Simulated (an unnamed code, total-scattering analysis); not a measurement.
## diamond-type Ge: Uiso of Ge against temperature

Simulated by ab initio molecular dynamics with the unnamed code (PBEsol, plane waves, PAW set soft_1, Langevin thermostat, no spin, fixed volume), at a lowered cutoff of 340 eV; 64 atoms, 2x2x2 cells of the structure type at a set edge of 5.7 A, fixed, all runs from the same start, mean pressure 1.8 GPa in the coldest, classical nuclei. Uiso is the variance of an atom's position about its mean, per direction. The PAW data were made for PBE and serve here under another functional, an error of its own that isn't tested here.

| mean T (K) | Uiso of Ge (Å²) |
| --- | --- |
| 202 | 0.00406 |
| 374 | 0.00739 |
| 583 | 0.01272 |
| 793 | ? |
| 1006 | 0.02664 |

**Task.** Fit U/T against T with a straight line, read an effective Debye temperature from it, and predict the withheld row.

U/T in 10⁻⁵ Å²/K: 2.010 at 202 K, 1.976 at 374 K, 2.182 at 583 K, 2.648 at 1006 K. The means are 541.25 K and 2.204; Σ(x − x̄)(y − ȳ) = 309.38 and Σ(x − x̄)² = 3.608e+05, so the slope is 8.575e-04 per K and the intercept 1.740.

The intercept is the harmonic part: U = 3ħ²T/(M k θ²) with 3ħ²/(k u Å²) = 145.5 K and M = 72.63 u gives θ = √(145.5/(72.63 × 1.740×10⁻⁵)) = 339 K, an effective value for this element. The slope is the anharmonic part: by 1006 K it adds 50 % to U.

At 793 K, U = 793 × (1.740 + 0.680)×10⁻⁵ = 0.01919 Å²; the run gave 0.01876, a miss of +2.3 %. Each U comes from one short run, so slope and intercept carry its noise.

Wall times in the study that this comes from, which may hold more runs than are used here (unnamed code, PBEsol, Ge, 64 atoms, k-mesh 1×1×1, cutoff 340 eV), on shared hosts:

| run | hardware | wall time |
| --- | --- | --- |
| dynamics of 369 steps | 4 threads of Arm Neoverse V2 | 78 min |
| dynamics of 334 steps | 4 threads of Arm Neoverse V2 | 82 min |
| dynamics stopped short of 400 steps | 4 threads of Arm Neoverse V1 | 1.8 h |
| dynamics of 382 steps | 4 threads of Arm Neoverse V2 | 81 min |
| dynamics stopped short of 414 steps | 4 threads of Arm Neoverse V2 | 84 min |
